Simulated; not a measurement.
# Li2PdSeO (built on the sites of a database entry of Li2PdO2): cost and accuracy of phonon frequencies, part 3 of 4

Aim: how much do the phonons of Li2PdSeO (built on the sites of a database entry of Li2PdO2) hang on the functional and the potentials, and what does each cost?

DFT PBEsol, scalar-relativistic, plane waves, PAW (the session's first sound run).

So far, highest optical mode at the zone centre (no LO-TO term) (cm⁻¹): step 5 (phonons at this level, cutoff 420 eV, level PBEsol, PAW) 458; step 7 (LDA, PAW, cell volume -4.4 %) 488; step 9 (PBE, PAW, cell volume +4.1 %) 438.

The structure was built from a prototype and need not be the compound's stable phase.

## (10) Relaxation at the next level, cutoff 420 eV, level revPBE, PAW

revPBE binds more weakly than PBE, so it marks the soft end of the GGA family. The cell is relaxed at this level first, starting from the base cell; the level goes from PBEsol, PAW to revPBE, PAW.

This step: DFT revPBE, scalar-relativistic, plane waves, PAW.

Input file input.yaml:

```yaml
crystal:
  lattice:
    - [-1.6022193188, 1.982518069, 5.8115202228]
    - [1.6022193188, -1.982518069, 5.8115202228]
    - [1.6022193188, 1.982518069, -5.8115202228]
  atoms:
    - { symbol: Li, position: [0.3595130836, 0.3595130836, 0.0] }
    - { symbol: Li, position: [0.7354688706, 0.7354688706, 0.0] }
    - { symbol: Pd, position: [-0.0385392393, -0.0385392393, 0.0] }
    - { symbol: Se, position: [0.1092724978, 0.6092724978, 0.5] }
    - { symbol: O, position: [0.8342847872, 0.3342847872, 0.5] }
kpoints:
  mp_grid: { grid: [12, 12, 12] }
hamiltonian:
  xc: revpbe
scf:
  occupations: { method: gaussian, width: 0.01 }
output:
  forces: true
  stress: true
  eigenvalues: true
relax:
  adjacent_minimum: "off"
  f_tol: 0.001
  max_steps: 60
  cell: { stress_tol: 0.01 }
```

The run is started by

```console
> dft run input.yaml --threads 8 --pin off --max-ram 14336MiB --backend cpu --events-out ev --progress --plain --runs-dir out
```

Numbers of over 12 decimals in the logs are rounded to 6 here.

Output:

```text
[...]
Crystal: 5 atoms, lattice volume = 73.840 Å³
Basis set: ecut = 420 eV, 1465 PW (Γ), FFT grids on a1+a3, a2+a3, a3, exchange–correlation on 54×48×90 points (8 copies of the dense FFT grid, shifted against one another)
Bands: 28, of which v1, the nominal top of the filled ones, is band 23 counted from 1 (22 counted from 0)
Symmetry: 4 space group operations
[...]
cell:  # Å, volume = 79.6099 Å³
    - [-1.649015, 2.020986, 5.971988]
    - [1.649015, -2.020986, 5.971988]
    - [1.649015, 2.020986, -5.971988]
  atoms:
    - { symbol: Li, position: [0.361912, 0.361912, 0.0] }
    - { symbol: Li, position: [0.735191, 0.735191, 0.0] }
    - { symbol: Pd, position: [-0.038071, -0.038071, 0.0] }
    - { symbol: Se, position: [0.106446, 0.606446, 0.500000] }
    - { symbol: O, position: [0.834523, 0.334523, 0.5] }
[key lines of the parts left out:]
SCF converged after 7 iterations
Free energy (F): -13433.587171 eV
Fermi energy:    7.289164 eV
P = ⅓ Tr σ = 0.0012 GPa (0.012 kbar)
```

The job ended after 80 s (8 threads of Arm Neoverse V2, shared host; peak memory 0.85 GiB; 10 min of CPU time).

Relaxation path:

| step | energy less that of the first step (eV) | largest force component (eV/Å) | pressure (GPa) | volume (Å³) |
| --- | --- | --- | --- | --- |
| 1 | 0.0000 | 0.4464 | 5.48 | 73.84 |
| 2 | -0.0740 | 0.2189 | 1.06 | 77.77 |
| 3 | -0.0804 | 0.0538 | 0.17 | 78.95 |
| 4 | -0.0810 | 0.0184 | 0.01 | 79.36 |
| 5 | -0.0811 | 0.0224 | 0.03 | 79.26 |
| 6 | -0.0812 | 0.0032 | -0.01 | 79.37 |
| 7 | -0.0812 | 0.0009 | 0.00 | 79.37 |
| 8* | -0.0891 | 0.0009 | 0.15 | 79.37 |
| 9 | -0.0889 | 0.0021 | 0.01 | 79.59 |
| 10 | -0.0889 | 0.0004 | 0.00 | 79.61 |
| 11* | -0.0892 | 0.0004 | 0.00 | 79.61 |

Relaxation steps marked * repeat the geometry before them on a plane-wave basis chosen anew for their cell, so energy and pressure can jump there.

Forces are held to the 4 operations that the run works with; a distortion that breaks them can't arise in this run.

| conventional cell, symmetrised | before | after | change |
| --- | --- | --- | --- |
| a (Å) | 3.204 | 3.298 | +2.9 % |
| b (Å) | 3.965 | 4.042 | +1.9 % |
| c (Å) | 11.623 | 11.944 | +2.8 % |
| volume (Å³/atom) | 14.77 | 15.92 | +7.8 % |

The atoms that moved most (Å, as changes of fractional coordinates times the final cell):

| atom | dx | dy | dz | length |
| --- | --- | --- | --- | --- |
| Se4 | 0.000 | 0.000 | -0.034 | 0.034 |
| Li1 | 0.000 | 0.000 | 0.029 | 0.029 |
| Pd3 | 0.000 | 0.000 | 0.006 | 0.006 |

The relaxed structure:

```xyz
5
Lattice="-1.6490 2.0210 5.9720 1.6490 -2.0210 5.9720 1.6490 2.0210 -5.9720" Properties=species:S:1:pos:R:3 pbc="T T T"
Li    0.0000    0.0000    4.3227
Li    0.0000    0.0000    8.7811
Pd    0.0000    0.0000   -0.4547
Se    1.6490    0.0000    1.2714
O     0.0000    2.0210    3.9955
```

The volume is 15.92 Å³/atom, +7.8 % against the base level.

## (11) Phonons at this level, cutoff 420 eV, level revPBE, PAW

Phonons at this level's own cell.

Input file input.yaml:

```yaml
crystal:
  lattice:
    - [-1.6490153853, 2.020985867, 5.9719880252]
    - [1.6490153853, -2.020985867, 5.9719880252]
    - [1.6490153853, 2.020985867, -5.9719880252]
  atoms:
    - { symbol: Li, position: [0.3619117935, 0.3619117935, 0.0] }
    - { symbol: Li, position: [0.7351905893, 0.7351905893, 0.0] }
    - { symbol: Pd, position: [-0.0380709965, -0.0380709965, 0.0] }
    - { symbol: Se, position: [0.1064460385, 0.6064460385, 0.5] }
    - { symbol: O, position: [0.8345225752, 0.3345225752, 0.5] }
kpoints:
  mp_grid: { grid: [12, 12, 12] }
hamiltonian:
  xc: revpbe
scf:
  occupations: { method: gaussian, width: 0.01 }
output:
  eigenvalues: true
phonons:
  method: dfpt
```

Output:

```text
[...]
Crystal: 5 atoms, lattice volume = 79.610 Å³
Basis set: ecut = 420 eV, 1557 PW (Γ), exchange–correlation on 90×90×90 points (8 copies of the dense FFT grid, shifted against one another)
Bands: 28, of which v1, the nominal top of the filled ones, is band 23 counted from 1 (22 counted from 0)
Symmetry: 4 space group operations
k-points: 280 of 1728 (time reversal used)
[...]
k-point 1: bands = [... 19 lower, 5.1843, 5.3932, 5.7716, 6.6399, 8.8050, 9.2111, 12.3105, 13.7514, ... 1 higher]
  k-point 2: bands = [... 19 lower, 5.1627, 5.5584, 5.8549, 6.5104, 8.3537, 9.7449, 12.7975, 13.5138, ... 1 higher]
  k-point 279: bands = [... 19 lower, 5.0820, 5.2360, 5.3193, 7.0018, 9.4491, 10.7647, 11.7545, 12.8848, ... 1 higher]
[...]
ASR residual: 4.044e-5 → 0.000e0 eV/Å²; symmetrization residual: 9.676e-7 eV/Å²
  ASR residual per site (eV/Å²): 8.91e-6 1.70e-5 2.10e-5 1.40e-5 4.04e-5
[...]
[key lines of the parts left out:]
SCF converged after 13 iterations
Free energy (F): -13433.587172 eV
Fermi energy:    7.289165 eV
```

Wall time 3.2 min (8 threads); peak memory 2.3 GiB.

Without the LO-TO term. Patterns of degenerate modes are one choice out of their space. Modes at Γ, with each element's share of the kinetic energy:

| mode | frequency (cm⁻¹) | symmetry | Li % | Pd % | Se % | O % |
| --- | --- | --- | --- | --- | --- | --- |
| 1 | 0.0 | acoustic | 6 | 49 | 37 | 7 |
| 2 | 0.0 | acoustic | 6 | 49 | 37 | 7 |
| 3 | 0.0 | acoustic | 6 | 49 | 37 | 7 |
| 4 | 74.0 | B2 | 3 | 29 | 59 | 8 |
| 5 | 159.1 | B1 | 67 | 1 | 15 | 17 |
| 6 | 169.2 | A1 | 89 | 1 | 7 | 3 |
| 7 | 196.0 | B2 | 19 | 21 | 0 | 61 |
| 8 | 240.9 | B1 | 21 | 36 | 43 | 0 |
| 9 | 257.5 | A1 | 2 | 42 | 55 | 0 |
| 10 | 264.9 | B1 | 87 | 7 | 5 | 1 |
| 11 | 340.3 | B1 | 19 | 6 | 0 | 75 |
| 12 | 369.2 | A1 | 28 | 7 | 1 | 64 |
| 13 | 375.3 | B2 | 75 | 0 | 1 | 24 |
| 14 | 390.0 | A1 | 75 | 0 | 0 | 25 |
| 15 | 414.6 | B2 | 97 | 0 | 3 | 0 |

The highest optical mode at the zone centre (no LO-TO term) is 414.6 cm⁻¹, -43.7 cm⁻¹ against the base run, at a volume +7.8 % from the base. Acoustic zeros apart, the lowest mode solved is real, 74.0 cm⁻¹.

## (12) Relaxation at the next level, cutoff 1170.09 eV, level LDA, NC

LDA is the simplest rung. It overbinds, so a smaller cell is to be expected. Norm-conserving potentials are used, which need a higher cutoff. The cell is relaxed at this level first, starting from the base cell; the level goes from PBEsol, PAW to LDA, NC, with a cutoff of 1170 eV. More than one thing changes, so a shift can't be laid on one alone.

This step: DFT LDA, scalar-relativistic, plane waves, norm-conserving pseudopotentials.

Input file input.yaml:

```yaml
crystal:
  lattice:
    - [-1.6022193188, 1.982518069, 5.8115202228]
    - [1.6022193188, -1.982518069, 5.8115202228]
    - [1.6022193188, 1.982518069, -5.8115202228]
  atoms:
    - { symbol: Li, position: [0.3595130836, 0.3595130836, 0.0] }
    - { symbol: Li, position: [0.7354688706, 0.7354688706, 0.0] }
    - { symbol: Pd, position: [-0.0385392393, -0.0385392393, 0.0] }
    - { symbol: Se, position: [0.1092724978, 0.6092724978, 0.5] }
    - { symbol: O, position: [0.8342847872, 0.3342847872, 0.5] }
kpoints:
  mp_grid: { grid: [12, 12, 12] }
hamiltonian:
  xc: lda
  pseudopotentials: { kind: nc }
scf:
  occupations: { method: gaussian, width: 0.01 }
output:
  forces: true
  stress: true
  eigenvalues: true
relax:
  adjacent_minimum: "off"
  f_tol: 0.001
  max_steps: 60
  cell: { stress_tol: 0.01 }
```

Output:

```text
[...]
Crystal: 5 atoms, lattice volume = 73.840 Å³
Basis set: ecut = 1170.089609 eV, 6687 PW (Γ), FFT grids on a1+a3, a2+a3, a3
Bands: 28, of which v1, the nominal top of the filled ones, is band 23 counted from 1 (22 counted from 0)
Symmetry: 4 space group operations
[...]
k-points: 280 of 1728 (time reversal used)
[...]
cell:  # Å, volume = 70.5444 Å³
    - [-1.579381, 1.942584, 5.748249]
    - [1.579381, -1.942584, 5.748249]
    - [1.579381, 1.942584, -5.748249]
  atoms:
    - { symbol: Li, position: [0.357137, 0.357137, 0.0] }
    - { symbol: Li, position: [0.737000, 0.737000, 0.0] }
    - { symbol: Pd, position: [-0.038704, -0.038704, 0.0] }
    - { symbol: Se, position: [0.110821, 0.610821, 0.500000] }
    - { symbol: O, position: [0.833747, 0.333747, 0.500000] }
[key lines of the parts left out:]
SCF converged after 8 iterations
Free energy (F): -7809.579847 eV
Fermi energy:    8.569503 eV
P = ⅓ Tr σ = -0.0009 GPa (-0.009 kbar)
```

The job ended after 3.6 min (8 threads; peak memory 1.9 GiB).

Step by step:

| step | energy less that of the first step (eV) | largest force component (eV/Å) | pressure (GPa) | volume (Å³) |
| --- | --- | --- | --- | --- |
| 1 | 0.0000 | 0.1695 | -3.03 | 73.84 |
| 2 | -0.0250 | 0.1220 | -0.70 | 71.64 |
| 3 | -0.0296 | 0.0383 | 0.03 | 70.68 |
| 4 | -0.0302 | 0.0223 | 0.02 | 70.55 |
| 5 | -0.0303 | 0.0053 | 0.00 | 70.54 |
| 6 | -0.0303 | 0.0009 | 0.00 | 70.54 |
| 7* | -0.0301 | 0.0009 | 0.00 | 70.54 |

Relaxation steps marked * repeat the geometry before them on a plane-wave basis chosen anew for their cell, so energy and pressure can jump there.

Forces are held to the 4 operations that the run works with; a distortion that breaks them can't arise in this run.

| conventional cell, symmetrised | before | after | change |
| --- | --- | --- | --- |
| a (Å) | 3.204 | 3.159 | -1.4 % |
| b (Å) | 3.965 | 3.885 | -2.0 % |
| c (Å) | 11.623 | 11.496 | -1.1 % |
| volume (Å³/atom) | 14.77 | 14.11 | -4.5 % |

The atoms that moved most (Å, as changes of fractional coordinates times the final cell):

| atom | dx | dy | dz | length |
| --- | --- | --- | --- | --- |
| Li1 | 0.000 | 0.000 | -0.027 | 0.027 |
| Se4 | 0.000 | 0.000 | 0.018 | 0.018 |
| Li2 | 0.000 | 0.000 | 0.018 | 0.018 |
| O5 | 0.000 | 0.000 | -0.006 | 0.006 |

The volume is 14.11 Å³/atom, -4.5 % against the base level.

## (13) Phonons at this level, cutoff 1170.09 eV, level LDA, NC

Phonons at this level's own cell.

input.yaml, the sections that differ from step 12:

```yaml
crystal:
  lattice:
    - [-1.5793813951, 1.9425841676, 5.748248962]
    - [1.5793813951, -1.9425841676, 5.748248962]
    - [1.5793813951, 1.9425841676, -5.748248962]
  atoms:
    - { symbol: Li, position: [0.3571368035, 0.3571368035, 0.0] }
    - { symbol: Li, position: [0.7369995891, 0.7369995891, 0.0] }
    - { symbol: Pd, position: [-0.0387041422, -0.0387041422, 0.0] }
    - { symbol: Se, position: [0.1108211585, 0.6108211585, 0.5] }
    - { symbol: O, position: [0.833746591, 0.333746591, 0.5] }
output:
  eigenvalues: true
phonons:
  method: dfpt
# kpoints, hamiltonian, scf: as in step 12
# relax: removed
```

Output:

```text
[...]
Crystal: 5 atoms, lattice volume = 70.544 Å³
Basis set: ecut = 1170.089609 eV, 6439 PW (Γ), exchange–correlation on 144×144×144 points (8 copies of the dense FFT grid, shifted against one another)
Bands: 28, of which v1, the nominal top of the filled ones, is band 23 counted from 1 (22 counted from 0)
Symmetry: 4 space group operations
k-points: 280 of 1728 (time reversal used)
[...]
k-point 1: bands = [... 19 lower, 6.0846, 6.4856, 6.9561, 7.8500, 10.1820, 10.5990, 13.5128, 15.2160, ... 1 higher]
  k-point 2: bands = [... 19 lower, 6.0765, 6.6584, 7.0354, 7.7139, 9.6583, 11.0936, 14.1008, 14.9930, ... 1 higher]
  k-point 279: bands = [... 19 lower, 6.0572, 6.3227, 6.4148, 8.3150, 11.0280, 12.3408, 13.2415, 13.9124, ... 1 higher]
[...]
ASR residual: 1.524e-4 → 0.000e0 eV/Å²; symmetrization residual: 1.637e-5 eV/Å²
  ASR residual per site (eV/Å²): 9.81e-6 2.95e-6 8.43e-5 3.07e-5 1.52e-4
[...]
[key lines of the parts left out:]
SCF converged after 15 iterations
Free energy (F): -7809.579847 eV
Fermi energy:    8.569502 eV
```

It took 12 min on 8 threads; peak memory 6 GiB.

Without the LO-TO term. Patterns of degenerate modes are one choice out of their space. The modes at Γ (shares of kinetic energy by element, %):

| mode | frequency (cm⁻¹) | symmetry | Li % | Pd % | Se % | O % |
| --- | --- | --- | --- | --- | --- | --- |
| 1 | 0.0 | acoustic | 6 | 49 | 37 | 7 |
| 2 | 0.0 | acoustic | 6 | 49 | 37 | 7 |
| 3 | 0.0 | acoustic | 6 | 49 | 37 | 7 |
| 4 | 67.7 | B2 | 4 | 31 | 59 | 7 |
| 5 | 189.6 | B1 | 60 | 0 | 25 | 15 |
| 6 | 193.5 | A1 | 91 | 1 | 7 | 1 |
| 7 | 215.2 | B2 | 19 | 20 | 0 | 61 |
| 8 | 272.1 | B1 | 17 | 45 | 38 | 0 |
| 9 | 278.3 | A1 | 2 | 42 | 55 | 1 |
| 10 | 286.1 | B1 | 92 | 1 | 0 | 7 |
| 11 | 406.3 | A1 | 25 | 8 | 1 | 66 |
| 12 | 439.4 | B1 | 25 | 5 | 0 | 70 |
| 13 | 451.5 | B2 | 79 | 0 | 3 | 18 |
| 14 | 465.7 | A1 | 75 | 0 | 0 | 25 |
| 15 | 490.5 | B2 | 92 | 0 | 1 | 6 |

The highest optical mode at the zone centre (no LO-TO term) is 490.5 cm⁻¹, +32.2 cm⁻¹ against the base run, at a volume -4.5 % from the base. Acoustic zeros apart, the lowest mode solved is real, 67.7 cm⁻¹.

(Continued in part 4 of 4.)

[Logs are printed without paths, hosts, clocks, repeated set-up lines and the standing remarks that a program may print on its own settings, such as how far it seeks lower states.]

[Hosts, paths, dates, database ids (printed as entryN), source tags and the programs' standing remarks are cut or masked in the printed files.]
